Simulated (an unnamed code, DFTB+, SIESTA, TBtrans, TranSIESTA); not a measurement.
## Green-function transport: bithiophenedithiolate between two Al chains

A study of how the conductance of bithiophenedithiolate between two Al chains changes with the level of theory. The current runs along the third cell vector; the first and last atoms are layers of the leads.

Calculated with SIESTA 5.4.2, TranSIESTA 5.4.2, TBtrans 5.4.2, the unnamed code and DFTB+ 25.1; PBE, numerical atomic orbitals (DZP), PseudoDojo norm-conserving files converted to PSML; other levels are named step by step, in the first sound run; inputs show where later runs differ.

### Step 1. The starting structure

The cell holds 28 atoms: 12 Al, 4 S, 8 C and 4 H. Its edges and angles: a = 15.110 Å, b = 9.000 Å, c = 38.932 Å, α = 90.0°, β = 90.0°, γ = 90.0°. Regions: left electrode layer, 4 atoms (4 Al); scattering region, 20 atoms (4 Al, 4 S, 8 C and 4 H); right electrode layer, 4 atoms (4 Al). Vacuum lies along a and b. The structure's axis is c.

Coordinates:

```xyz
28
Lattice="15.1097 0.0000 0.0000 0.0000 9.0000 0.0000 0.0000 0.0000 38.9321" Properties=species:S:1:pos:R:3
Al    7.5548    4.5000    1.2000
Al    7.5548    4.5000    3.6000
Al    7.5548    4.5000    6.0000
Al    7.5548    4.5000    8.4000
Al    7.5548    4.5000   10.8000
Al    7.5548    4.5000   13.2000
S     9.1009    4.5000   14.7651
C     8.8012    4.5000   16.4927
H     6.6271    4.5000   16.5773
C     7.5714    4.5000   17.1075
S    10.0737    4.5000   17.6252
C     7.6856    4.5000   18.5311
C     8.9996    4.5000   18.9706
H     6.8278    4.5000   19.1929
H    11.6618    4.5000   20.1134
C     9.4892    4.5000   20.3363
C    10.8038    4.5000   20.7753
S     8.4150    4.5000   21.6828
C    10.9182    4.5000   22.1983
H    11.8597    4.5000   22.7345
C     9.6889    4.5000   22.8118
S     9.4037    4.5000   24.5397
Al    7.5548    4.5000   25.7321
Al    7.5548    4.5000   28.1321
Al    7.5548    4.5000   30.5321
Al    7.5548    4.5000   32.9321
Al    7.5548    4.5000   35.3321
Al    7.5548    4.5000   37.7321
```

### Step 2. Bulk run of the lead

The half-infinite leads enter through self-energies, which come from the Hamiltonian of one bulk principal layer. This run also gives the lead's Fermi level, to which the junction is matched.

ELEC.fdf

```
SystemLabel ELEC
NumberOfAtoms 4
NumberOfSpecies 4
%block ChemicalSpeciesLabel
  1 13 Al
  2 16 S
  3 6 C
  4 1 H
%endblock ChemicalSpeciesLabel
LatticeConstant 1.0 Ang
%block LatticeVectors
  15.109654 0.000000 0.000000
  0.000000 9.000000 0.000000
  0.000000 0.000000 9.600000
%endblock LatticeVectors
AtomicCoordinatesFormat Ang
%block AtomicCoordinatesAndAtomicSpecies
  7.554827 4.500000 1.200000 1
  7.554827 4.500000 3.600000 1
  7.554827 4.500000 6.000000 1
  7.554827 4.500000 8.400000 1
%endblock AtomicCoordinatesAndAtomicSpecies
XC.Functional GGA
XC.Authors PBE
PAO.BasisSize DZP
PAO.EnergyShift 0.01 Ry
PAO.SplitNorm 0.15
Mesh.Cutoff 250 Ry
ElectronicTemperature 300 K
Spin non-polarized
MaxSCFIterations 200
SCF.MustConverge true
SCF.DM.Tolerance 0.0001
SCF.H.Tolerance 0.001 eV
SCF.Mixer.Method Pulay
SCF.Mixer.Weight 0.1
SCF.Mixer.History 10
WriteMullikenPop 1
%block kgrid.MonkhorstPack
  1 0 0 0.0
  0 1 0 0.0
  0 0 32 0.0
%endblock kgrid.MonkhorstPack
Diag.ParallelOverK true
TS.HS.Save true
TS.DE.Save true
```

Command:

```sh
> OMP_NUM_THREADS=1 mpirun -n 2 siesta ELEC.fdf > dzp.lead.out
```

What it wrote:

```text
[set-up: chosen lines alone; mixer, timer, moment and ruler lines and repeats of a warning are left out throughout]
                           *  WELCOME TO SIESTA  *
reinit: Reading from file ELEC.fdf
reinit: System Label: ELEC
%block PAO.Basis                 # Define Basis set
# WARNING: This information might be incomplete!
Al                    2                    # Species label, number of l-shells
 n=3   0   2                         # n, l, Nzeta
   6.130      4.449
   1.000      1.000
 n=3   1   2 P   1                   # n, l, Nzeta, Polarization, NzetaPol
   7.969      5.883
   1.000      1.000
S                     2                    # Species label, number of l-shells
 n=3   0   2                         # n, l, Nzeta
   4.449      3.085
   1.000      1.000
 n=3   1   2 P   1                   # n, l, Nzeta, Polarization, NzetaPol
   5.501      3.851
   1.000      1.000
C                     2                    # Species label, number of l-shells
 n=2   0   2                         # n, l, Nzeta
   4.484      3.048
   1.000      1.000
 n=2   1   2 P   1                   # n, l, Nzeta, Polarization, NzetaPol
   5.436      3.692
   1.000      1.000
H                     1                    # Species label, number of l-shells
 n=1   0   2 P   1                   # n, l, Nzeta, Polarization, NzetaPol
   5.233      3.529
   1.000      1.000
%endblock PAO.Basis
siesta: System type = chain
initatomlists: Number of atoms, orbitals, and projectors:      4    52    72
redata: Spin configuration                          = none
redata: Mesh Cutoff                                 =   250.0000 Ry
redata: Max. number of SCF Iter                     =      200
Total number of electrons:    12.000000
siesta: k-grid: Number of k-points = 17
Attempting to read DM from file... Failed...
InitMesh: MESH = 144 x 90 x 96 = 1244160
InitMesh: Mesh cutoff (required, used) =   250.000   251.026 Ry
[...]
iscf     Eharris(eV)        E_KS(eV)     FreeEng(eV)     dDmax    Ef(eV) dHmax(eV)
   scf:    1     -243.498055     -243.576312     -243.588092  1.621056 -3.955050  0.458687
   scf:    2     -243.589286     -243.582861     -243.594637  0.003468 -3.940385  0.388194
   scf:    3     -243.617333     -243.601858     -243.613616  0.018590 -3.868032  0.028579
   scf:    4     -243.603094     -243.602524     -243.614281  0.003442 -3.911743  0.013083
   scf:    5     -243.602536     -243.602531     -243.614287  0.000430 -3.905909  0.000967
   scf:    6     -243.602531     -243.602531     -243.614287  0.000079 -3.905237  0.000006
SCF Convergence by DM+H criterion
max |DM_out - DM_in|         :     0.0000793722
max |H_out - H_in|      (eV) :     0.0000059924
SCF cycle converged after 6 iterations
[...]
siesta: E_KS(eV) =             -243.6025
[...]
Max    0.000000    constrained
[...]
siesta: Final energy (eV):
siesta:  Band Struct. =     -82.971611
siesta:       Kinetic =      80.159699
siesta:       Hartree =     217.650024
siesta:         Edftu =       0.000000
siesta:       Eso     =       0.000000
siesta:    Ext. field =       0.000000
siesta:         Exch. =     -94.309412
siesta:         Corr. =     -12.660236
siesta:     Bulk bias =       0.000000
siesta:   Exch.-corr. =    -106.969647
siesta:  Ion-electron =    -495.472953
siesta:       Ion-ion =      61.030346
siesta:       Ekinion =       0.000000
siesta: D3 dispersion =       0.000000
siesta:         Total =    -243.602531
siesta:         Fermi =      -3.905237
[...]
WARNING: BASIS_ENTHALPY and BASIS_HARRIS_ENTHALPY files are deprecated. They will be removed in future releases.
[...]
Mulliken Atomic Populations:
Atom #   charge [q] valence [e]  Species
     1     0.000000    3.000000  Al
     2     0.000000    3.000000  Al
     3    -0.000000    3.000000  Al
     4    -0.000000    3.000000  Al
--------------------
 Total    -0.000000
[...]
Job completed
Job completed
```

The job ended after 8.9 s (2 MPI ranks of Intel Xeon Platinum 8488C (Sapphire Rapids), shared host; peak memory 0.57 GiB).

This step gave:

```
free energy                                    : -243.6143 eV
Fermi energy                                   : -3.905 eV
orbitals                                       : 52
largest coupling past the next principal layer : 0 eV
```

SIESTA lists orbital radii in bohr. The longest on the lead's atoms, 7.97 bohr, is 4.22 Å, so two such orbitals overlap up to 8.43 Å; the nearest atoms of layers two apart are 12.00 Å apart. The projectors of the pseudopotentials let the Hamiltonian reach a little farther than the overlap.

The open system couples each principal layer to its neighbours alone. The stored Hamiltonian has no element past the next layer.

(Continued in part 2 of 6.)

[Logs are printed without paths, hosts, clocks, repeated set-up lines and the standing remarks that a program may print on its own settings, such as how far it seeks lower states.]

[Hosts, paths, dates, database ids (printed as entryN), source tags and the programs' standing remarks are cut or masked in the printed files.]

[The hand estimate by Mott's formula is printed only where it lies within 25 % of the full integral.]
